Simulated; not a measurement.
# HfN/SiC/TaN: the effect of an inserted layer, part 4 of 7

What does a monolayer at the interface do to tunnelling in HfN/SiC/TaN? The lower electrode is HfN rock salt(111), the upper one TaN rock salt(111); the barrier is SiC zinc blende(111) (whole bilayers). In the first transport cell, after relaxation, the nearest pair of electrode and barrier is N–C at 3.35 Å, at a slant, too long for a bond, at the lower face and Ta–Si at 2.97 Å, at a slant, at the upper one. A gap without bonds adds to the barrier. Added layers are forced onto the same net, whatever their own spacing. All share a net of side 3.15 Å, which strains the lower electrode by -1.7 %, the upper one by +0.8 % and the barrier by +1.7 %, against typed lattice constants near PBE's. The first steps treat the bulk electrodes alone.

PBE DFT, plane waves, PAW files (the session's first sound run).

So far, transmission at the Fermi level (a spin, zone mean): step 5 (T(E) of the junction, inserted clean, atomic planes in the barrier 6) 0.232; step 6 (conductance on a fine mesh, inserted clean, atomic planes in the barrier 6) 0.245.

### Step 7. Relaxing the interfaces, 16 atoms, inserted 2 monolayer of Pd at the left face

This step: PBE DFT, plane waves, PAW files.

System of this step: HfN/2 monolayer of Pd/SiC/TaN. The cell holds 16 atoms: 2 Hf, 4 N, 2 Pd, 3 C, 3 Si and 2 Ta. Its edges and angles: a = 3.150 Å, b = 3.150 Å, c = 35.991 Å, α = 90.0°, β = 90.0°, γ = 120.0°. Vacuum lies along c.

The new interface needs a relaxation of its own, since bond lengths at the faces set the dipole and the overlap. A short slab in vacuum serves: only the barrier and the layers next to it are taken over, and later cells can add or drop layers in the barrier's middle. The dipole correction removes the field that unlike faces would set up across the vacuum.

Input file input.yaml:

```yaml
crystal:
  lattice:
    - [3.15, 0.0, 0.0]
    - [-1.575, 2.7279800219, 0.0]
    - [0.0, 0.0, 35.9908054411]
  atoms:
    - { symbol: Hf, position: [0.33333333, 0.66666667, 0.2222789933] }
    - { symbol: "N", position: [0.66666667, 0.33333333, 0.2590355958] }
    - { symbol: Hf, position: [0.0, 0.0, 0.2957921984] }
    - { symbol: "N", position: [0.33333333, 0.66666667, 0.3325488009] }
    - { symbol: Pd, position: [0.66666667, 0.33333333, 0.3644106745] }
    - { symbol: Pd, position: [0.0, 0.0, 0.4200248786] }
    - { symbol: C, position: [0.33333333, 0.66666667, 0.4544209369] }
    - { symbol: Si, position: [0.66666667, 0.33333333, 0.4717765859] }
    - { symbol: C, position: [0.66666667, 0.33333333, 0.5238435328] }
    - { symbol: Si, position: [0.0, 0.0, 0.5411991818] }
    - { symbol: C, position: [0.0, 0.0, 0.5932661287] }
    - { symbol: Si, position: [0.33333333, 0.66666667, 0.6106217777] }
    - { symbol: Ta, position: [0.66666667, 0.33333333, 0.6719508692] }
    - { symbol: "N", position: [0.0, 0.0, 0.7072075817] }
    - { symbol: Ta, position: [0.33333333, 0.66666667, 0.7424642942] }
    - { symbol: "N", position: [0.66666667, 0.33333333, 0.7777210067] }
kpoints:
  mp_grid: { grid: [8, 8, 1] }
scf:
  occupations: { method: fermi_dirac, width: 0.1 }
  max_iter: 150
hamiltonian:
  xc: pbe
efield:
  axis: 3
  dipole_correction: true
relax:
  f_tol: 0.04
  max_steps: 60
output:
  forces: true
```

The run is started by

```bash
> dft run input.yaml --threads 4 --pin off --max-ram 10240MiB --backend cpu --events-out ev --progress --plain --runs-dir out
```

Numbers of over 12 decimals in the logs are rounded to 6 here.

The program printed:

```text
[...]
Crystal: 16 atoms, lattice volume = 309.274 Å³
Basis set: ecut = 420 eV, 5965 PW (Γ), exchange–correlation on 48×48×486 points (8 copies of the dense FFT grid, shifted against one another)
Bands: 95, of which v1, the nominal top of the filled ones, is band 79 counted from 1 (78 counted from 0)
Symmetry: 6 space group operations
[...]
k-points: 10 of 64 (time reversal used)
[...]
SCF iter   1: F=—  HF=-69452.377871 eV  |F-HF|=—  |Δ(HF+E_count)|=         —  Δρ=1.72e-2  dr2=2.97e1  ethr=1.77e-3  p=-0.043 e·Å  D=-2.51e-2 V/Å  ΔV_dip=0.90 eV  dr2_dipole=3.08e1  V_vac-E_F(+/−)=6.53/5.63 eV  ⟨swp⟩=8.2  Hψ=4626  notcnv=0  defer=6
[...]
SCF iter   9: F=-69451.926681 eV  HF=-69451.926685 eV  |F-HF|=3.66e-6  |Δ(HF+E_count)|=   6.46e-6  Δρ=2.15e-5  dr2=4.39e-6  ethr=2.53e-8  p=-0.145 e·Å  D=-8.46e-2 V/Å  ΔV_dip=3.04 eV  dr2_dipole=3.99e-7  V_vac-E_F(+/−)=7.56/4.52 eV  ⟨swp⟩=5.0  Hψ=3576  notcnv=0
SCF 1 converged in 9 iterations: F = -69451.926681 eV  dr2 = 4.39e-6
[...]
relax step   1: F+E_penalty+E_count = -69451.92668115 eV  Δ(F+E_penalty+E_count) = +0.000e0 eV  max|allowed force component| = 4.890e0 eV/Å  Δτ_max = 0.0000 Å  (9 SCF iters, dr2 threshold 4.00e-5 eV, accepted)
[...]
SCF iter   1: F=—  HF=-69453.665510 eV  |F-HF|=—  |Δ(HF+E_count)|=         —  Δρ=1.65e-2  dr2=6.30e0  ethr=3.10e-3  p=-0.145 e·Å  D=-8.46e-2 V/Å  ΔV_dip=3.04 eV  dr2_dipole=2.10e0  V_vac-E_F(+/−)=7.60/4.56 eV  ⟨swp⟩=5.8  Hψ=2628  notcnv=0  defer=13
[...]
SCF iter   7: F=-69453.398287 eV  HF=-69453.398382 eV  |F-HF|=9.51e-5  |Δ(HF+E_count)|=   2.46e-5  Δρ=6.47e-5  dr2=7.16e-5  ethr=6.33e-8  p=-0.076 e·Å  D=-4.43e-2 V/Å  ΔV_dip=1.60 eV  dr2_dipole=3.76e-5  V_vac-E_F(+/−)=6.09/4.49 eV  ⟨swp⟩=3.8  Hψ=3984  notcnv=0
SCF 2 converged in 7 iterations: F = -69453.398287 eV  dr2 = 7.16e-5
relax step   2: F+E_penalty+E_count = -69453.39828661 eV  Δ(F+E_penalty+E_count) = -1.472e0 eV  max|allowed force component| = 1.694e0 eV/Å  Δτ_max = 0.1960 Å  (7 SCF iters, dr2 threshold 1.00e-4 eV, accepted)
SCF iter   1: F=—  HF=-69453.934095 eV  |F-HF|=—  |Δ(HF+E_count)|=         —  Δρ=1.76e-2  dr2=7.02e0  ethr=3.10e-3  p=-0.076 e·Å  D=-4.43e-2 V/Å  ΔV_dip=1.60 eV  dr2_dipole=5.66e0  V_vac-E_F(+/−)=6.15/4.56 eV  ⟨swp⟩=5.5  Hψ=2794  notcnv=0  defer=10
[...]
SCF iter   7: F=-69453.751744 eV  HF=-69453.751805 eV  |F-HF|=6.14e-5  |Δ(HF+E_count)|=   1.19e-5  Δρ=6.79e-5  dr2=5.55e-5  ethr=6.33e-8  p=-0.054 e·Å  D=-3.17e-2 V/Å  ΔV_dip=1.14 eV  dr2_dipole=1.71e-5  V_vac-E_F(+/−)=5.62/4.47 eV  ⟨swp⟩=3.7  Hψ=3909  notcnv=0
[...]
SCF 3 converged in 7 iterations: F = -69453.751744 eV  dr2 = 5.55e-5
relax step   3: F+E_penalty+E_count = -69453.75174351 eV  Δ(F+E_penalty+E_count) = -3.535e-1 eV  max|allowed force component| = 5.636e-1 eV/Å  Δτ_max = 0.1907 Å  (7 SCF iters, dr2 threshold 1.00e-4 eV, accepted)
[...]
relax step   4: F+E_penalty+E_count = -69453.84160994 eV  Δ(F+E_penalty+E_count) = -8.987e-2 eV  max|allowed force component| = 7.381e-1 eV/Å  Δτ_max = 0.2000 Å  (7 SCF iters, dr2 threshold 3.52e-5 eV, accepted)
[...]
relax step   5: F+E_penalty+E_count = -69453.88896600 eV  Δ(F+E_penalty+E_count) = -4.736e-2 eV  max|allowed force component| = 5.803e-1 eV/Å  Δτ_max = 0.1349 Å  (7 SCF iters, dr2 threshold 6.03e-5 eV, accepted)
[...]
relax step   6: F+E_penalty+E_count = -69453.90839567 eV  Δ(F+E_penalty+E_count) = -1.943e-2 eV  max|allowed force component| = 1.210e-1 eV/Å  Δτ_max = 0.0450 Å  (6 SCF iters, dr2 threshold 1.00e-4 eV, accepted)
SCF iter   1: F=—  HF=-69453.910532 eV  |F-HF|=—  |Δ(HF+E_count)|=         —  Δρ=8.95e-4  dr2=7.78e-3  ethr=7.82e-5  p=-0.059 e·Å  D=-3.45e-2 V/Å  ΔV_dip=1.24 eV  dr2_dipole=4.20e-3  V_vac-E_F(+/−)=5.76/4.51 eV  ⟨swp⟩=2.5  Hψ=1702  notcnv=0  defer=20
[...]
SCF iter   8: F=-69453.909920 eV  HF=-69453.909920 eV  |F-HF|=6.24e-9  |Δ(HF+E_count)|=   1.90e-8  Δρ=1.54e-6  dr2=4.18e-8  ethr=6.33e-11  p=-0.060 e·Å  D=-3.53e-2 V/Å  ΔV_dip=1.27 eV  dr2_dipole=2.26e-8  V_vac-E_F(+/−)=5.77/4.50 eV  ⟨swp⟩=5.8  Hψ=3828  notcnv=0
[...]
SCF 7 converged in 8 iterations: F = -69453.909920 eV  dr2 = 4.18e-8
relax step   7: F+E_penalty+E_count = -69453.90991996 eV  Δ(F+E_penalty+E_count) = -1.524e-3 eV  max|allowed force component| = 9.021e-3 eV/Å  Δτ_max = 0.0137 Å  (8 SCF iters, accepted)
SCF converged after 8 iterations
Free energy (F): -69453.909920 eV
[...]
Internal energy: -69453.606301 eV  (E = F + TS)
E sigma→0 (E₀):  -69453.758110 eV
Entropy (-TS):   -0.303619 eV (-18.976 meV/atom)
Fermi energy:    8.200561 eV
Dipole field:    D = -0.035168 V/Å  (p = -0.060107 e·Å, saw-weighted, corrected)
Work function:   Φ+ = 5.7652 eV   Φ− = 4.4992 eV
[...]
--- Forces (eV/Å), atoms counted from 1 ---
  atom   1  Hf    -0.00000000     0.00000000    -0.00057415
  atom   2  N      0.00000000    -0.00000000    -0.00433776
  atom   3  Hf    -0.00000000     0.00000000     0.00800460
  atom   4  N      0.00000000     0.00000000    -0.00305271
  atom   5  Pd    -0.00000000     0.00000000     0.00521935
  atom   6  Pd     0.00000000    -0.00000000    -0.00706156
  atom   7  C     -0.00000000     0.00000000    -0.00880539
  atom   8  Si     0.00000000    -0.00000000     0.00584740
  atom   9  C     -0.00000000     0.00000000    -0.00119386
  atom  10  Si     0.00000000    -0.00000000    -0.00867124
  atom  11  C     -0.00000000     0.00000000     0.00902000
  atom  12  Si     0.00000000    -0.00000000     0.00332821
  atom  13  Ta    -0.00000000     0.00000000     0.00394421
  atom  14  N      0.00000000    -0.00000000     0.00329911
  atom  15  Ta    -0.00000000     0.00000000    -0.00503530
  atom  16  N     -0.00000000     0.00000000     0.00005092
  max |Σ_I F_I| component: 1.82e-5 eV/Å
--- Relaxed structure (7 steps of the walk, 7 accepted, 0 SCFs on fresh bases) ---
  F+E_penalty+E_count = -69453.90991996 eV   max|allowed force component| = 9.021e-3 eV/Å
  atoms:
    - { symbol: Hf, position: [0.333333, 0.666667, 0.210622] }
    - { symbol: N, position: [0.666667, 0.333333, 0.248096] }
    - { symbol: Hf, position: [-2.5281544503760065e-17, 1.619075245968442e-17, 0.286942] }
    - { symbol: N, position: [0.333333, 0.666667, 0.316601] }
    - { symbol: Pd, position: [0.666667, 0.333333, 0.358634] }
    - { symbol: Pd, position: [-2.499651657838174e-17, 1.6190752459683157e-17, 0.411849] }
    - { symbol: C, position: [0.333333, 0.666667, 0.459759] }
    - { symbol: Si, position: [0.666667, 0.333333, 0.474658] }
    - { symbol: C, position: [0.666667, 0.333333, 0.528291] }
    - { symbol: Si, position: [-1.993348382385715e-17, 1.619075245968318e-17, 0.544997] }
    - { symbol: C, position: [-1.9495328174684502e-17, 1.6190752459683178e-17, 0.598101] }
    - { symbol: Si, position: [0.333333, 0.666667, 0.617092] }
    - { symbol: Ta, position: [0.666667, 0.333333, 0.682653] }
    - { symbol: N, position: [-1.7534806048165163e-17, 1.6190752459683147e-17, 0.716679] }
    - { symbol: Ta, position: [0.333333, 0.666667, 0.754311] }
    - { symbol: N, position: [0.666667, 0.333333, 0.779278] }
```

It took 52 s on 4 threads of Arm Neoverse V1, shared host; peak memory 1.1 GiB; 3.3 min of CPU time.

Relaxation path:

| step | energy less that of the first step (eV) | largest force component (eV/Å) |
| --- | --- | --- |
| 1 | 0.0000 | 4.8897 |
| 2 | -1.4716 | 1.6942 |
| 3 | -1.8251 | 0.5636 |
| 4 | -1.9149 | 0.7381 |
| 5 | -1.9623 | 0.5803 |
| 6 | -1.9817 | 0.1210 |
| 7 | -1.9832 | 0.0090 |

Forces are held to the 6 operations that the run works with; a distortion that breaks them can't arise in this run.

The atoms that moved most (Å):

| atom | dx | dy | dz | length |
| --- | --- | --- | --- | --- |
| N4 | 0.000 | 0.000 | -0.574 | 0.574 |
| Ta15 | 0.000 | 0.000 | 0.426 | 0.426 |
| Hf1 | 0.000 | 0.000 | -0.420 | 0.420 |
| N2 | 0.000 | 0.000 | -0.394 | 0.394 |
| Ta13 | 0.000 | 0.000 | 0.385 | 0.385 |
| N14 | 0.000 | 0.000 | 0.341 | 0.341 |
| Hf3 | 0.000 | 0.000 | -0.319 | 0.319 |
| Pd6 | 0.000 | 0.000 | -0.294 | 0.294 |

Numbers from this step:

```yaml
free_energy: -69453.9099 eV
fermi_energy: 8.201 eV
```

The largest force component on a free atom ends at 0.0090 eV/Å. At one or more of this run's solves the program warned of density in the dipole ramp over its bound, where dipole, forces and levels can be off.

(Continued in part 5 of 7.)

[Logs are printed without paths, hosts, clocks, repeated set-up lines and the standing remarks that a program may print on its own settings, such as how far it seeks lower states.]

[Hosts, paths, dates, database ids (printed as entryN), source tags and the programs' standing remarks are cut or masked in the printed files.]
